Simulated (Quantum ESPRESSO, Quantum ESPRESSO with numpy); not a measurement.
# Si: Seebeck coefficient, 300 K against p-type doping, fitted and tested on a withheld row

System: Si, 2 Si in the cell, space group Fd-3m. Cell as run: a = 3.841, b = 3.841, c = 3.841 Å, angles 60.0, 60.0, 60.0°, 2 atoms. From the study “Band extrema and thermoelectric coefficients of Si”.

Method: DFT PBEsol, scalar-relativistic, plane waves, GBRV ultrasoft pseudopotentials (Quantum ESPRESSO 7.5). Settings shared by all rows: cutoff 40 Ry. Semilocal functionals usually give gaps that are too small, and light masses that are too light along with them. Without spin–orbit coupling the valence top is threefold; the coupling would split off one band and change the heavy-hole masses.

Mean of the diagonal.

The table, with one value held back:

```tsv
p-type doping (cm⁻³)	Seebeck coefficient, 300 K (μV/K)
1.000e17	?
1.000e18	526.6
3.000e18	432.8
1.000e19	331.8
3.000e19	243.8
1.000e20	152.9
3.000e20	76.0
1.000e21	33.5
```

Q: Choose a law, fit it, and give the withheld Seebeck coefficient, 300 K (p-type doping = 1.000e17 cm⁻³).

**Law.** For a non-degenerate semiconductor the Seebeck coefficient moves by (k/e) ln 10 = 198 μV/K for each decade of carriers, a straight line in log10 n. Only rows with |S| over 200 μV/K (a picked bound, near the onset of degeneracy) and past any maximum of |S| are used. In symbols, S = c0 + c1 log10 n, with Seebeck coefficient, 300 K in μV/K.

**Fit.** Least squares on 4 rows: the means are 18.7385 for log10 n and 383.75 for the value; the sums about the means are Sxx = 1.22753 and Sxy = -235.259. So c1 = Sxy/Sxx = -191.653 and c0 = 383.75 − c1 × 18.7385 = 3975.03.

```tsv
p-type doping (cm⁻³)	log10 n	computed	fit	computed − fit
1.000e18	18	526.6	525.28	1.32
3.000e18	18.477	432.8	433.86	-1.06
1.000e19	19	331.8	333.62	-1.82
3.000e19	19.477	243.8	242.20	1.60
```

The slope is -192 μV/K a decade, 97 % of the non-degenerate 198.

**Prediction.** At p-type doping = 1.000e17 cm⁻³, log10 n = 17, so the law predicts 716.93 μV/K. The computed value is 722.5 μV/K, 5.57 above the prediction (0.8 % of it). The row lies beyond the fitted rows, so this is an extrapolation. The miss is 3.8 times the rms residual of the fit, 1.48.

Wall times in the study that this comes from, which may hold more runs than are used here (Quantum ESPRESSO's pw.x, PBEsol, Si, 2 atoms, cutoff 40 Ry), all on 4 MPI ranks of Arm Neoverse V1, shared host:

| run | k-mesh | dense mesh | runs | wall time |
| --- | --- | --- | --- | --- |
| SCF | 6×6×6 | – | 1 | 1.6 s |
| cell relaxation | 10×10×10 | – | 1 | 6.7 s |
| SCF | 10×10×10 | – | 1 | 2.6 s |
| states at fixed density | 18×18×18 | 18×18×18 | 1 | 8.3 s |
| bands at fixed density | – | – | 4 | 1.6 to 7.5 s each |

Each time is that of one step. Some steps read the files of earlier runs, which need not all be listed here.

[Launcher and loader lines and one remark on files are left out of these logs.]

[Logs are printed without paths, hosts, clocks, repeated set-up lines and the standing remarks that a program may print on its own settings, such as how far it seeks lower states.]

[Hosts, paths, dates, database ids (printed as entryN), source tags and the programs' standing remarks are cut or masked in the printed files.]
